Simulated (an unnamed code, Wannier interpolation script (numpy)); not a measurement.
# 2H CrFI monolayer: anomalous Hall and Nernst conductivities from Wannier functions, part 3 of 3

Wanted: a Wannier model of 2H CrFI monolayer with spin–orbit coupling, checked against the run, and its Hall response.

unnamed code; PBE with U = 1.75 eV on Cr, plane waves, spinors with spin–orbit coupling; Wannier interpolation.

So far, Hall conductivity along the spin axis (e²/h): step 7 (interpolation on dense meshes) 1.01; step 8 (outer window [-22.96, 10.58] eV from the Fermi level, gauge tb …) 1.08.

## Step 9: A changed input

Level of this step: Wannier interpolation of PBE+U plane-wave DFT on spinors with spin-orbit coupling, norm-conserving fully relativistic potentials; rigid bands, intrinsic parts; majority spin along the axis (Wannier interpolation script (numpy)).

The frozen window is ended under the Fermi energy on purpose, to show what it protects.

Contents of berry.in:

```
seed = w
model = projections
fermi_energy = -0.90502
temperature = 300
threads = 4
electrons = 20
moments = 0.000 0.000 3.558  -0.000 0.000 0.200  -0.000 -0.000 -0.141
meshes = 50 50 1  110 110 1
reduce_mesh = true
outer_window = -23.87 9.34
subspace_iterations = 15
spread_steps = 150
start = atomic
broadening = 0.1
frozen_window = -23.87 -1.41
bands_file = bands.tsv
path = 0 0 0  0.5 0 0  0.33333333 0.33333333 0  0 0 0
check_window = 1.5
```

Launch:

```
$ python berry.py berry.in
```

Log:

```text
Wannier interpolation of Berry-phase quantities

 bands 54, functions 28, k-points 25 (5 5 1), neighbours 8
 states in the outer window: 43 to 45; frozen: 17 to 20
 subspace: Omega_I = 25.7217 A^2 after 15 iterations; least singular value of the projections 4.40e-01; spread descent 150 steps; share on the trial orbitals 0.9933
 total spread 29.7158 A^2
   n      centre (A)                     spread (A^2)
   1    0.0001    0.0041    8.7934     2.7707
   2    0.0000    0.0001    8.6827     3.4214
   3    0.0001    0.0147    8.3002     0.7881
   4    0.0000    0.0032    8.3176     0.9108
   5   -0.0001    0.0042    8.3130     0.6706
   6    0.0000    0.0064    8.3143     0.8039
[...]
sums are averaged over 6 operations of the point group (3 with time reversal)
 Fermi level of the model for 20 electrons at 300 K: -0.8082 eV (+97 meV from the typed one)

 bands on the path within 1.5 eV of the Fermi level: miss against the run's own, r.m.s. 44.3 meV, largest 149 meV (411 levels)
 model ready after 4 s

 anomalous Hall conductivity at the Fermi level (S/cm)
   mesh            T = 0: yz          zx          xy    |  T: yz          zx          xy       seconds   points summed
   50   50    1          0.0         0.0       196.3  |         0.0         0.0       199.1       1.0      2500
  110  110    1          0.0         0.0       199.4  |         0.0         0.0       199.2       0.9      2300
 mesh 50 50 1: spin Hall z:xy x:yz y:zx     -95.2       0.8       8.8; orbital     246.3     -53.6      76.1; Nernst   0.000   0.000   0.966
 mesh 110 110 1: spin Hall z:xy x:yz y:zx     -95.2       0.8       8.8; orbital     246.6     -53.7      76.1; Nernst   0.000   0.000   0.965
 largest part removed by the averaging on the shifted mesh 50 50 1 (noise of model and mesh): ahc 0, shc 0, ohc 1

 at the Fermi level, T = 300 K: states below 20.000, density of states 0.919 /eV a cell
 anomalous Nernst conductivity yz zx xy (A/(m K)):     0.000     0.000     0.965
 plasma energies xx yy zz (eV):    0.811    0.811    0.000
 spin moment of the model (muB):    0.000    0.000    3.964
 orbital moment about the atoms (muB):   0.0000   0.0000   0.2297
 spin Hall conductivity ((hbar/e) S/cm); rows current, columns field
   x       -18.4        0.0        0.0
             0.0       18.4        0.8
             0.0       -8.8        0.0
   y         0.0       18.4       -0.8
            18.4        0.0        0.0
             8.8        0.0        0.0
   z         0.0      -95.2        0.0
            95.2        0.0        0.0
             0.0        0.0        0.0
 orbital (atom-centred) Hall conductivity ((hbar/e) S/cm); rows current, columns field
   x       -18.1        0.0        0.0
             0.0       18.1      -53.7
             0.0      -76.1        0.0
   y         0.0       18.1       53.7
            18.1        0.0        0.0
            76.1        0.0        0.0
   z         0.0      246.6        0.0
          -246.6        0.0        0.0
             0.0        0.0        0.0
 Berry curvature dipole D_ab:   0.0000   0.0034   0.0000  -0.0034   0.0000   0.0000   0.0000   0.0000   0.0000

[...]
done after 6 s
```

Elapsed: 6.1 s, on 4 threads of Arm Neoverse V1, shared host; peak memory 0.12 GiB; 12 s of CPU time.

Read from the output:

```yaml
gauge_invariant_spread: 25.72 Å²
miss_along_the_path_near_the_fermi_energy_r_m_s: 0.04427 eV
miss_along_the_path_near_the_fermi_energy_largest: 0.1493 eV
total_spread: 29.72 Å²
```

The miss along the path goes from 11 to 44 meV r.m.s. This model isn't held to the run's states at the Fermi energy, so its sums don't count.

## Step 10: Another try

One choice of the model is changed to see whether the results hang on it: another start of the spread descent.

berry.in, as its differences from that of step 9:

```diff
@@ -10,7 +10,7 @@
 outer_window = -23.87 9.34
+frozen_window = -23.87 2.09
 subspace_iterations = 15
 spread_steps = 150
-start = atomic
 broadening = 0.1
-frozen_window = -23.87 -1.41
+start = sp3
 bands_file = bands.tsv
```

Launch:

```
$ python berry.py berry.in
```

Log:

```text
Wannier interpolation of Berry-phase quantities

 bands 54, functions 28, k-points 25 (5 5 1), neighbours 8
 states in the outer window: 43 to 45; frozen: 21 to 23
 subspace: Omega_I = 27.1995 A^2 after 15 iterations; least singular value of the projections 4.32e-01; spread descent 150 steps; share on the trial orbitals 0.9903
 total spread 31.5268 A^2
   n      centre (A)                     spread (A^2)
   1    0.0000    0.0041    8.8273     3.1319
   2   -0.0028    0.0003    8.6222     2.8879
   3   -0.0020    0.0137    8.2999     0.7939
   4   -0.1440    0.0822    8.2462     1.4267
   5    0.0005    0.0014    8.2933     0.7396
   6    0.0011    0.0025    8.3229     0.8391
[...]
sums are averaged over 6 operations of the point group (3 with time reversal)
 Fermi level of the model for 20 electrons at 300 K: -0.8639 eV (+41 meV from the typed one)

 bands on the path within 1.5 eV of the Fermi level: miss against the run's own, r.m.s. 10.5 meV, largest 38 meV (428 levels)
 model ready after 4 s

 anomalous Hall conductivity at the Fermi level (S/cm)
   mesh            T = 0: yz          zx          xy    |  T: yz          zx          xy       seconds   points summed
   50   50    1          0.0         0.0       262.6  |         0.0         0.0       249.0       1.0      2500
  110  110    1          0.0         0.0       260.3  |         0.0         0.0       250.5       0.9      2300
 mesh 50 50 1: spin Hall z:xy x:yz y:zx    -118.1       0.1       7.0; orbital     259.7     -60.2      77.4; Nernst   0.000   0.000   0.703
 mesh 110 110 1: spin Hall z:xy x:yz y:zx    -118.8       0.1       7.0; orbital     260.4     -60.2      77.5; Nernst   0.000   0.000   0.716
 largest part removed by the averaging on the shifted mesh 50 50 1 (noise of model and mesh): ahc 0, shc 0, ohc 1

 at the Fermi level, T = 300 K: states below 20.000, density of states 0.966 /eV a cell
 anomalous Nernst conductivity yz zx xy (A/(m K)):     0.000     0.000     0.716
 plasma energies xx yy zz (eV):    0.880    0.880    0.000
 spin moment of the model (muB):    0.000    0.000    3.964
 orbital moment about the atoms (muB):   0.0000   0.0000   0.2150
 spin Hall conductivity ((hbar/e) S/cm); rows current, columns field
   x       -16.0        0.0        0.0
             0.0       16.0        0.1
             0.0       -7.0        0.0
   y         0.0       16.0       -0.1
            16.0        0.0        0.0
             7.0        0.0        0.0
   z         0.0     -118.8        0.0
           118.8        0.0        0.0
             0.0        0.0        0.0
 orbital (atom-centred) Hall conductivity ((hbar/e) S/cm); rows current, columns field
   x        -4.6        0.0        0.0
             0.0        4.6      -60.2
             0.0      -77.5        0.0
   y         0.0        4.6       60.2
             4.6        0.0        0.0
            77.5        0.0        0.0
   z         0.0      260.4        0.0
          -260.4        0.0        0.0
             0.0        0.0        0.0
 Berry curvature dipole D_ab:   0.0000   0.0037   0.0000  -0.0037   0.0000   0.0000   0.0000   0.0000   0.0000

[...]
done after 6 s
```

Run time: 6.1 s. Hardware: 4 threads; peak memory 0.12 GiB; 12 s of CPU time.

This step gave:

| Quantity | Value |
| --- | --- |
| gauge-invariant spread | 27.20 Å² |
| miss along the path near the Fermi energy, r.m.s. | 0.01046 eV |
| miss along the path near the Fermi energy, largest | 0.03814 eV |
| total spread | 31.53 Å² |

On the same mesh the Hall value goes from 1.01 to 1.03 e²/h, a change of 2.3 %, so on this mesh it hardly hangs on this choice. The Nernst value goes from 1.1 to 1.1 nA/K.

## Step 11: By hand

The log gives 245.0 S/cm for a cell 15.99 Å high. A sheet's conductance is that value times the height: 245.0 S/cm × 15.99×10⁻⁸ cm = 3.918×10⁻⁵ S. One quantum is e²/h = 3.874×10⁻⁵ S, so the sheet carries 1.011 e²/h, whatever the vacuum. The Fermi energy cuts bands here, so a value near a whole number is no sign of quantisation.

## Step 12: Results

```yaml
state: ferromagnetic
anomalous_hall_conductivity_at_300_k_sigma_xy: 1.011 e²/h
anomalous_nernst_conductivity_at_300_k_alpha_xy: 1.07 nA/K
spin_hall_conductivity_z_xy_spin_current_field_at_300_k: -0.48 (hbar/e) e²/h
wannier_functions: 28, miss along the path 11 meV r.m.s. near the Fermi energy
```

What this shows: At 300 K the intrinsic Hall conductivity of the sheet is 1.01 e²/h. The spin Hall conductivity z:xy is -0.48 (hbar/e) e²/h. Within ±1.0 eV this spin Hall component is largest in size, about 0.84, with the Fermi energy shifted by -0.75 eV, and it changes sign in that range; away from zero shift the mesh wasn't checked. Two sets of Wannier functions give Hall values 6.3 % apart on the same mesh. A shift of the Fermi energy by ±0.1 eV moves the largest component between 0.467 and 1.31 e²/h, so doping, disorder or another functional can change it much. Leaving out the off-diagonal position elements (the tight-binding limit) moves the Hall vector by 3.9 %. The curvature on the map reaches about 31 Å². In the results only the spin Hall component with the spin along the moments is given; where spin–orbit splittings are small, it also hangs on the damping of close pairs (0.02 eV here). Only the intrinsic part is computed; wherever there are carriers, scattering adds side-jump and skew parts of either sign. The typed magnetic state was kept; it was not shown to be the lowest, and a real sample may order otherwise.

[Logs and program files are shortened in this print: banners, set-up blocks, solver, clock and traceback lines can be left out without a mark of their own.]

[Logs are printed without paths, hosts, clocks, repeated set-up lines and the standing remarks that a program may print on its own settings, such as how far it seeks lower states.]

[Hosts, paths, dates, database ids (printed as entryN), source tags and the programs' standing remarks are cut or masked in the printed files.]

[Where a cell is said to come from a database of computed structures, the database is the Materials Project.]

[Lattice constants of own cells that a recipe calls measured were typed without a cited source.]
